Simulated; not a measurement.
# Slab bands of 1T-NiTe2, 2 layers

Aim: the slab bands of 1T-NiTe2, 2 layers, with their weight on the outer layers.

Calculated with an electronic-structure code; plane-wave DFT, PBE-D3(BJ), built-in PAW, in the first sound run; inputs show where later runs differ.

## 1. The structure

The cell holds 6 atoms: 4 Te and 2 Ni. Its edges and angles: a = 3.780 Å, b = 3.780 Å, c = 26.308 Å, α = 90.0°, β = 90.0°, γ = 120.0°. Regions: layer 1: 1T-NiTe2, 3 atoms (2 Te and 1 Ni); layer 2: 1T-NiTe2, 3 atoms (2 Te and 1 Ni). Vacuum lies along c.

## 2. Relaxing the slab

The structure is relaxed first, because levels and dipoles at a surface follow the positions of the outer atoms.

input.yaml reads:

```yaml
crystal:
  lattice:
    - [3.78, 0.0, 0.0]
    - [-1.89, 3.2735760263, 0.0]
    - [0.0, 0.0, 26.3079233221]
  atoms:
    - { symbol: Te, position: [0.6666666667, 0.3333333333, 0.3421022591] }
    - { symbol: Ni, position: [0.0, 0.0, 0.3896917558] }
    - { symbol: Te, position: [0.3333333333, 0.6666666667, 0.4372812525] }
    - { symbol: Te, position: [0.6666666667, 0.3333333333, 0.5627187475] }
    - { symbol: Ni, position: [0.0, 0.0, 0.6103082442] }
    - { symbol: Te, position: [0.3333333333, 0.6666666667, 0.6578977409] }
kpoints:
  mp_grid: { grid: [12, 12, 1] }
hamiltonian:
  xc: pbe
  dispersion: d3bj
scf:
  occupations: { method: fermi_dirac, width: 0.1 }
  convergence: { dr2_threshold: 1.0e-08 }
efield:
  axis: 3
  dipole_correction: true
  ramp_position: 0.97
  ramp_width: 0.06
relax:
  f_tol: 0.01
  max_steps: 60
output:
  write_potential: true
  write_density: true
  volumetric_format: npy
```

The run is started by

```sh
> dft run input.yaml --threads 4 --pin off --max-ram 6144MiB --backend cpu --events-out ev --progress --plain --runs-dir out
```

Numbers of over 12 decimals in the logs are rounded to 6 here.

Output:

```text
Engine: dft, aarch64-unknown-linux-gnu
Pseudopotentials: kind: paw
Pseudopotential: Te, paw, valence charge 16, recommended cutoff 420 eV (normal), Te.paw
Pseudopotential: Ni, paw, valence charge 18, recommended cutoff 420 eV (normal), Ni.paw
Functional definition: PBE
  parameter kappa = 0.804
  parameter beta = 0.066725
  exchange = pbe_x(kappa = kappa, mu = beta*pi^2/3)
  correlation = pbe_c(beta = beta)
Crystal: 6 atoms, lattice volume = 325.537 Å³
Basis set: ecut = 420 eV, 6399 PW (Γ), exchange–correlation on 54×54×360 points (8 copies of the dense FFT grid, shifted against one another)
Bands: 60, of which v1, the nominal top of the filled ones, is band 50 counted from 1 (49 counted from 0)
Symmetry: 6 space group operations
k-points: 19 of 144 (time reversal used)
Non-local potential: Te, projectors of the file, l = 0: 2, l = 1: 2, l = 2: 2, l = 3: 2
Non-local potential: Ni, projectors of the file, l = 0: 3, l = 1: 2, l = 2: 3, l = 3: 1
PAW form: soft (Blöchl's): semilocal exchange-correlation on the pseudo side does not see the compensation charge
PAW one-centre angular grid: Te, 590 points (default); XC on 64 Gauss nodes
PAW one-centre angular grid: Ni, 590 points (default); XC on 64 Gauss nodes
Initial density: superposition of atomic densities (neutral atoms: chi_scale 0, normalization atom), corrected by the library's trained network
Initial wavefunctions: pseudopotential atomic-orbital guess
Functional: x = pbe(κ = 0.804, μ = 0.219515), c = pbe(β = 0.066725)
SCF iter   1: F=—  HF=-39602.466771 eV  |F-HF|=—  |Δ(HF+E_count)|=         —  Δρ=1.76e-3  dr2=1.74e-2  ethr=1.77e-3  p=0.000 e·Å  D=8.19e-14 V/Å  ΔV_dip=-0.00 eV  dr2_dipole=8.25e-8  V_vac-E_F(+/−)=4.35/4.35 eV  ⟨swp⟩=10.3  Hψ=5299  notcnv=0  defer=9
efield: sawtooth ramp at fractional position 0.9700 (set: `efield.ramp_position`, or a place that a band, a saddle search or an elastic batch's reference lends), width 0.0600; the density the first Hamiltonian is built on has a dipole p = 0.000 e·Å; the dipole correction subtracts the counter field D = 8.19e-14 V/Å, which shifts the + side's vacuum level by -0.00 eV against the − side's; the planar-averaged density in the ramp window peaks in size at 2.1e-5 e/Å³
preconditioner: auto → LDOS  [metal: Δε(μ)=0.079 eV  Ē_g=8.059 eV  σ=0.100 eV  W_gap=0.19  n_scr=72 (ndim 8)  ℏωp=13.7 eV  f_vac=0.555  D(μ)=3.17/eV (n_scr^D=10)  β→1.0]
SCF iter   2: F=—  HF=-39602.467850 eV  |F-HF|=—  |Δ(HF+E_count)|=   1.08e-3  Δρ=1.08e-3  dr2=5.85e-3  ethr=1.74e-5  p=-0.000 e·Å  D=-1.57e-5 V/Å  ΔV_dip=0.00 eV  dr2_dipole=1.10e-7  V_vac-E_F(+/−)=4.31/4.31 eV  ⟨swp⟩=2.7  Hψ=2225  notcnv=0  defer=26
SCF iter   3: F=—  HF=-39602.466633 eV  |F-HF|=—  |Δ(HF+E_count)|=   1.22e-3  Δρ=5.36e-4  dr2=8.25e-4  ethr=5.85e-6  p=-0.000 e·Å  D=-7.00e-6 V/Å  ΔV_dip=0.00 eV  dr2_dipole=1.41e-8  V_vac-E_F(+/−)=4.30/4.30 eV  ⟨swp⟩=2.0  Hψ=1770  notcnv=0  defer=26
SCF iter   4: F=—  HF=-39602.466540 eV  |F-HF|=—  |Δ(HF+E_count)|=   9.29e-5  Δρ=3.21e-4  dr2=2.87e-4  ethr=8.25e-7  p=-0.000 e·Å  D=-4.09e-6 V/Å  ΔV_dip=0.00 eV  dr2_dipole=1.33e-9  V_vac-E_F(+/−)=4.30/4.29 eV  ⟨swp⟩=2.1  Hψ=1774  notcnv=0  defer=26
SCF iter   5: F=—  HF=-39602.466527 eV  |F-HF|=—  |Δ(HF+E_count)|=   1.31e-5  Δρ=7.36e-5  dr2=2.08e-5  ethr=2.87e-7  p=-0.000 e·Å  D=-1.99e-6 V/Å  ΔV_dip=0.00 eV  dr2_dipole=3.12e-11  V_vac-E_F(+/−)=4.29/4.29 eV  ⟨swp⟩=1.7  Hψ=1206  notcnv=0  defer=26
SCF iter   6: F=—  HF=-39602.466545 eV  |F-HF|=—  |Δ(HF+E_count)|=   1.86e-5  Δρ=4.72e-5  dr2=5.94e-6  ethr=2.08e-8  p=-0.000 e·Å  D=-9.86e-7 V/Å  ΔV_dip=0.00 eV  dr2_dipole=3.37e-11  V_vac-E_F(+/−)=4.30/4.30 eV  ⟨swp⟩=2.0  Hψ=1440  notcnv=0  defer=26
SCF iter   7: F=—  HF=-39602.466578 eV  |F-HF|=—  |Δ(HF+E_count)|=   3.29e-5  Δρ=9.47e-6  dr2=2.68e-7  ethr=5.94e-9  p=-0.000 e·Å  D=-4.05e-7 V/Å  ΔV_dip=0.00 eV  dr2_dipole=5.12e-12  V_vac-E_F(+/−)=4.30/4.30 eV  ⟨swp⟩=2.0  Hψ=1371  notcnv=0  defer=26
SCF iter   8: F=—  HF=-39602.466579 eV  |F-HF|=—  |Δ(HF+E_count)|=   6.23e-7  Δρ=6.82e-6  dr2=1.07e-7  ethr=2.68e-10  p=-0.000 e·Å  D=-1.10e-7 V/Å  ΔV_dip=0.00 eV  dr2_dipole=9.53e-13  V_vac-E_F(+/−)=4.30/4.30 eV  ⟨swp⟩=2.1  Hψ=1547  notcnv=0  defer=26
SCF iter   9: F=-39602.466579 eV  HF=-39602.466579 eV  |F-HF|=5.66e-8  |Δ(HF+E_count)|=   6.51e-8  Δρ=1.83e-6  dr2=7.60e-9  ethr=1.00e-11  p=-0.000 e·Å  D=-2.23e-8 V/Å  ΔV_dip=0.00 eV  dr2_dipole=2.42e-13  V_vac-E_F(+/−)=4.30/4.30 eV  ⟨swp⟩=7.3  Hψ=7864  notcnv=0
SCF 1 converged in 9 iterations: F = -39602.466579 eV  dr2 = 7.60e-9
  greatest PAW one-centre occupation: 1.001 electrons in one spin orbital (limit 2), on the Ni atom at site 4 (counted from 0), in its partial waves of l = 1
relax step   1: F+E_penalty+E_count = -39602.46657868 eV  Δ(F+E_penalty+E_count) = +0.000e0 eV  max|allowed force component| = 1.098e0 eV/Å  Δτ_max = 0.0000 Å  (9 SCF iters, accepted)
Initial density: handed on by an earlier stage of this run
Initial wavefunctions: those handed on with the density
iter 1 solved again at ethr=8.63e-5 eV; its pass at ethr=3.10e-3 eV (dr2=8.63e-2 eV) is discarded
SCF iter   1: F=—  HF=-39602.711297 eV  |F-HF|=—  |Δ(HF+E_count)|=         —  Δρ=8.44e-3  dr2=8.50e-2  ethr=8.63e-5  p=-0.000 e·Å  D=-2.23e-8 V/Å  ΔV_dip=0.00 eV  dr2_dipole=1.20e-12  V_vac-E_F(+/−)=4.49/4.49 eV  ⟨swp⟩=1.8  Hψ=4646  notcnv=0  defer=28
efield: sawtooth ramp at fractional position 0.9700 (set: `efield.ramp_position`, or a place that a band, a saddle search or an elastic batch's reference lends), width 0.0600; the density the first Hamiltonian is built on has a dipole p = -0.000 e·Å; the dipole correction subtracts the counter field D = -2.23e-8 V/Å, which shifts the + side's vacuum level by +0.00 eV against the − side's; the planar-averaged density in the ramp window peaks in size at 4.7e-6 e/Å³
preconditioner: auto → LDOS  [metal: Δε(μ)=0.043 eV  Ē_g=7.765 eV  σ=0.100 eV  W_gap=0.11  n_scr=72 (ndim 8)  ℏωp=13.7 eV  f_vac=0.549  D(μ)=4.04/eV (n_scr^D=12)  β→1.0]
SCF iter   2: F=—  HF=-39602.716923 eV  |F-HF|=—  |Δ(HF+E_count)|=   5.63e-3  Δρ=2.10e-3  dr2=1.22e-2  ethr=8.50e-5  p=-0.000 e·Å  D=-8.74e-9 V/Å  ΔV_dip=0.00 eV  dr2_dipole=8.95e-11  V_vac-E_F(+/−)=4.56/4.56 eV  ⟨swp⟩=2.0  Hψ=1690  notcnv=0  defer=28
SCF iter   3: F=—  HF=-39602.714220 eV  |F-HF|=—  |Δ(HF+E_count)|=   2.70e-3  Δρ=1.43e-3  dr2=5.40e-3  ethr=1.22e-5  p=0.000 e·Å  D=4.79e-8 V/Å  ΔV_dip=-0.00 eV  dr2_dipole=5.50e-13  V_vac-E_F(+/−)=4.56/4.56 eV  ⟨swp⟩=2.0  Hψ=2135  notcnv=0  defer=28
[...]
SCF iter   7: F=—  HF=-39602.805500 eV  |F-HF|=—  |Δ(HF+E_count)|=   1.17e-5  Δρ=2.63e-5  dr2=1.65e-6  ethr=3.79e-8  p=0.000 e·Å  D=1.50e-8 V/Å  ΔV_dip=-0.00 eV  dr2_dipole=2.12e-13  V_vac-E_F(+/−)=4.58/4.58 eV  ⟨swp⟩=2.2  Hψ=1438  notcnv=0  defer=28
SCF iter   8: F=—  HF=-39602.805533 eV  |F-HF|=—  |Δ(HF+E_count)|=   3.34e-5  Δρ=8.93e-6  dr2=1.86e-7  ethr=1.65e-9  p=0.000 e·Å  D=6.43e-9 V/Å  ΔV_dip=-0.00 eV  dr2_dipole=2.59e-16  V_vac-E_F(+/−)=4.58/4.58 eV  ⟨swp⟩=2.0  Hψ=1503  notcnv=0  defer=28
SCF iter   9: F=—  HF=-39602.805533 eV  |F-HF|=—  |Δ(HF+E_count)|=   4.16e-7  Δρ=1.95e-6  dr2=1.01e-8  ethr=1.00e-11  p=-0.000 e·Å  D=-1.04e-8 V/Å  ΔV_dip=0.00 eV  dr2_dipole=5.07e-13  V_vac-E_F(+/−)=4.58/4.58 eV  ⟨swp⟩=8.1  Hψ=7715  notcnv=0
SCF iter  10: F=-39602.805533 eV  HF=-39602.805533 eV  |F-HF|=2.63e-9  |Δ(HF+E_count)|=   5.59e-9  Δρ=6.44e-7  dr2=1.10e-9  ethr=1.00e-11  p=0.000 e·Å  D=6.07e-9 V/Å  ΔV_dip=-0.00 eV  dr2_dipole=3.61e-13  V_vac-E_F(+/−)=4.58/4.58 eV  ⟨swp⟩=8.1  Hψ=6394  notcnv=0
SCF 3 converged in 10 iterations: F = -39602.805533 eV  dr2 = 1.10e-9
  greatest PAW one-centre occupation: 1.001 electrons in one spin orbital (limit 2), on the Ni atom at site 1 (counted from 0), in its partial waves of l = 1
relax step   3: F+E_penalty+E_count = -39602.80553337 eV  Δ(F+E_penalty+E_count) = -9.174e-2 eV  max|allowed force component| = 1.114e-1 eV/Å  Δτ_max = 0.1948 Å  (10 SCF iters, accepted)
[...]
relax step   4: F+E_penalty+E_count = -39602.81201691 eV  Δ(F+E_penalty+E_count) = -6.484e-3 eV  max|allowed force component| = 8.340e-2 eV/Å  Δτ_max = 0.0945 Å  (10 SCF iters, accepted)
[...]
relax step   5: F+E_penalty+E_count = -39602.81434397 eV  Δ(F+E_penalty+E_count) = -2.327e-3 eV  max|allowed force component| = 3.591e-2 eV/Å  Δτ_max = 0.0259 Å  (7 SCF iters, accepted)
SCF iter   1: F=—  HF=-39602.814499 eV  |F-HF|=—  |Δ(HF+E_count)|=         —  Δρ=2.35e-4  dr2=1.52e-4  ethr=7.91e-7  p=0.000 e·Å  D=1.59e-8 V/Å  ΔV_dip=-0.00 eV  dr2_dipole=7.96e-14  V_vac-E_F(+/−)=4.57/4.57 eV  ⟨swp⟩=2.8  Hψ=2330  notcnv=0  defer=30
efield: sawtooth ramp at fractional position 0.9700 (set: `efield.ramp_position`, or a place that a band, a saddle search or an elastic batch's reference lends), width 0.0600; the density the first Hamiltonian is built on has a dipole p = 0.000 e·Å; the dipole correction subtracts the counter field D = 1.59e-8 V/Å, which shifts the + side's vacuum level by -0.00 eV against the − side's; the planar-averaged density in the ramp window peaks in size at 6.9e-6 e/Å³
preconditioner: auto → LDOS  [metal: Δε(μ)=0.018 eV  Ē_g=7.957 eV  σ=0.100 eV  W_gap=0.04  n_scr=72 (ndim 8)  ℏωp=13.7 eV  f_vac=0.567  D(μ)=4.04/eV (n_scr^D=12)  β→1.0]
SCF iter   2: F=—  HF=-39602.814499 eV  |F-HF|=—  |Δ(HF+E_count)|=   5.58e-9  Δρ=9.49e-5  dr2=5.22e-5  ethr=1.52e-7  p=0.000 e·Å  D=7.26e-9 V/Å  ΔV_dip=-0.00 eV  dr2_dipole=3.25e-13  V_vac-E_F(+/−)=4.57/4.57 eV  ⟨swp⟩=2.0  Hψ=1655  notcnv=0  defer=30
SCF iter   3: F=—  HF=-39602.814481 eV  |F-HF|=—  |Δ(HF+E_count)|=   1.89e-5  Δρ=4.39e-5  dr2=3.69e-6  ethr=5.22e-8  p=0.000 e·Å  D=1.12e-8 V/Å  ΔV_dip=-0.00 eV  dr2_dipole=2.34e-14  V_vac-E_F(+/−)=4.57/4.57 eV  ⟨swp⟩=2.0  Hψ=1453  notcnv=0  defer=30
SCF iter   4: F=—  HF=-39602.814512 eV  |F-HF|=—  |Δ(HF+E_count)|=   3.13e-5  Δρ=1.82e-5  dr2=6.32e-7  ethr=3.69e-9  p=0.000 e·Å  D=5.93e-9 V/Å  ΔV_dip=-0.00 eV  dr2_dipole=3.79e-14  V_vac-E_F(+/−)=4.57/4.57 eV  ⟨swp⟩=2.5  Hψ=1752  notcnv=0  defer=30
SCF iter   5: F=—  HF=-39602.814512 eV  |F-HF|=—  |Δ(HF+E_count)|=   3.52e-7  Δρ=6.39e-6  dr2=8.01e-8  ethr=6.32e-10  p=0.000 e·Å  D=2.30e-9 V/Å  ΔV_dip=-0.00 eV  dr2_dipole=1.43e-14  V_vac-E_F(+/−)=4.57/4.57 eV  ⟨swp⟩=2.0  Hψ=1241  notcnv=0  defer=30
SCF iter   6: F=-39602.814512 eV  HF=-39602.814512 eV  |F-HF|=3.38e-9  |Δ(HF+E_count)|=   6.51e-8  Δρ=9.01e-7  dr2=2.59e-9  ethr=1.00e-11  p=-0.000 e·Å  D=-2.63e-9 V/Å  ΔV_dip=0.00 eV  dr2_dipole=2.64e-15  V_vac-E_F(+/−)=4.57/4.57 eV  ⟨swp⟩=7.6  Hψ=7460  notcnv=0
SCF 6 converged in 6 iterations: F = -39602.814512 eV  dr2 = 2.59e-9
relax step   6: F+E_penalty+E_count = -39602.81451224 eV  Δ(F+E_penalty+E_count) = -1.683e-4 eV  max|allowed force component| = 7.617e-3 eV/Å  Δτ_max = 0.0040 Å  (6 SCF iters, accepted)
NSCF: frozen V_eff on 19 k-points
the band table was solved once a step of the walk had ended and its energy, with any forces and stress, was formed, with the checks that follow a solve (5869 applications of the Hamiltonian). They found nothing against the state; the energy, forces and stress were not computed again (output.eigenvalues in the input reference)
WARN: The output density's exchange-correlation potential varies sharply where the density is thin. Do not read a vacuum level from v_tot or v_xc, or from such a field of the output density. On a cell that repeats whose density bears no net charge and no dipole along the vacuum's axis use v_es (v_loc + v_h of the components); under efield.dipole_correction with no amplitude use v_es + v_field, which holds any externa [...]
SCF converged after 6 iterations
Free energy (F): -39602.814512 eV
Harris-Foulkes:  -39602.814512 eV  (|F-HF|=3.38e-9)
Internal energy: -39602.686489 eV  (E = F + TS)
E sigma→0 (E₀):  -39602.750500 eV
Entropy (-TS):   -0.128024 eV (-21.337 meV/atom)
Fermi energy:    2.513342 eV
Dipole field:    D = 0.000000 V/Å  (p = 0.000000 e·Å, saw-weighted, corrected)
Work function:   Φ+ = 4.5667 eV   Φ− = 4.5667 eV
Levels:          The Fermi level and band energies are counted from a zero that moves with the ramp; work functions are not
--- Per-component energies (eV) ---
  E_band       = -2614.578264
  E_kinetic    = 1292.654564
  E_local      = -137971.731153  (includes V_loc(G=0)·N_el)
  E_nonlocal   = 33.720494
  E_hartree    = 68623.385186
  E_xc         = -668.054822
  E_vxc        = -637.090130  (∫ρ·V_xc dr)
  E_paw        = -21913.602471  (= ΣΔE_a)
  E_vpaw       = -2578.897123  (= ΣTr[D̂ρ^β])
  E_aug_tail   = 0.000202  (compensation charges beyond the density's cutoff)
  E_efield     = 0.000000  (sawtooth field / dipole correction)
  E_vefield    = 0.000000  (∫n·V_field dr)
  E_ewald      = 51003.385788
  E_disp       = -2.444276  (pairwise vdW)
  E_smearing   = -0.128024  (= −TS)
  E_closure    = -0.000000  (closes the sum)
  Σ components = -39602.814512   (vs F -39602.814512, Δ=0.00e0)
--- Forces (eV/Å), atoms counted from 1 ---
  atom   1  Te     0.00000000    -0.00000000     0.00549912
  atom   2  Ni    -0.00000000    -0.00000000    -0.00761688
  atom   3  Te    -0.00000000     0.00000000     0.00114629
  atom   4  Te     0.00000000     0.00000000    -0.00114628
  atom   5  Ni     0.00000000     0.00000000     0.00761693
  atom   6  Te    -0.00000000     0.00000000    -0.00549913
  max |Σ_I F_I| component: 4.86e-8 eV/Å
--- Band table (eV; the first three rows and the last of 19) ---
  k-point 0: bands = [... 46 lower, 2.5855, 2.9861, 2.9861, 3.6955, 3.9220, 3.9220, 4.2791, 4.2791, ... 6 higher]
  k-point 1: bands = [... 46 lower, 2.3824, 2.4614, 2.8261, 3.3832, 3.8309, 3.8710, 4.0013, 4.3069, ... 6 higher]
  k-point 2: bands = [... 46 lower, 1.9367, 1.9535, 2.4012, 2.4236, 3.0812, 3.7417, 4.1127, 4.3405, ... 6 higher]
  k-point 18: bands = [... 46 lower, 0.7637, 0.7637, 0.9948, 0.9948, 2.4117, 2.4117, 3.8002, 3.8002, ... 6 higher]
--- Relaxed structure (6 steps of the walk, 6 accepted, 0 SCFs on fresh bases) ---
  F+E_penalty+E_count = -39602.81451224 eV   max|allowed force component| = 7.617e-3 eV/Å
  atoms:
    - { symbol: Te, position: [0.666667, 0.333333, 0.348740] }
    - { symbol: Ni, position: [1.2965100565336959e-17, 0, 0.400968] }
    - { symbol: Te, position: [0.333333, 0.666667, 0.451348] }
    - { symbol: Te, position: [0.666667, 0.333333, 0.548652] }
    - { symbol: Ni, position: [-1.2965100557734863e-17, 0, 0.599032] }
    - { symbol: Te, position: [0.333333, 0.666667, 0.651260] }
```

The job ended after 56 s (4 threads of Arm Neoverse V1, shared host; peak memory 0.77 GiB).

The steps of the relaxation:

```
step  energy less that of the first step (eV)  largest force component (eV/Å)
   1                                   0.0000                          1.0975
   2                                  -0.2472                          0.2832
   3                                  -0.3390                          0.1114
   4                                  -0.3454                          0.0834
   5                                  -0.3478                          0.0359
   6                                  -0.3479                          0.0076
```

Forces are held to the 6 operations that the run works with; a distortion that breaks them can't arise in this run.

The atoms that moved most (Å):

```
atom     dx     dy      dz  length
 Te3  0.000  0.000   0.370   0.370
 Te4  0.000  0.000  -0.370   0.370
 Ni2  0.000  0.000   0.297   0.297
 Ni5  0.000  0.000  -0.297   0.297
 Te6  0.000  0.000  -0.175   0.175
 Te1  0.000  0.000   0.175   0.175
```

The relaxed structure:

```xyz
6
Lattice="3.7800 0.0000 0.0000 -1.8900 3.2736 0.0000 0.0000 0.0000 26.3079" Properties=species:S:1:pos:R:3
Te    1.8900    1.0912    9.1746
Ni    0.0000    0.0000   10.5486
Te    0.0000    2.1824   11.8740
Te    1.8900    1.0912   14.4339
Ni    0.0000    0.0000   15.7593
Te    0.0000    2.1824   17.1333
```

Numbers from this step:

- energy at zero smearing: -39602.7505 eV
- work function, upper face: 4.567 eV

The relaxation took 6 steps and lowered the energy by 0.35 eV; the largest force on the free atoms ends at 0.0076 eV/Å.

The work function of the upper face is 4.57 eV.

(Part 1 of 3 ends here.)

[Logs are printed without paths, hosts, clocks, repeated set-up lines and the standing remarks that a program may print on its own settings, such as how far it seeks lower states.]

[Hosts, paths, dates, database ids (printed as entryN), source tags and the programs' standing remarks are cut or masked in the printed files.]

[Maps of the electrostatic potential energy from the program leave out the sawtooth potential of an applied field or a dipole correction, so their vacuum need not be flat; planar profiles and work functions include it.]
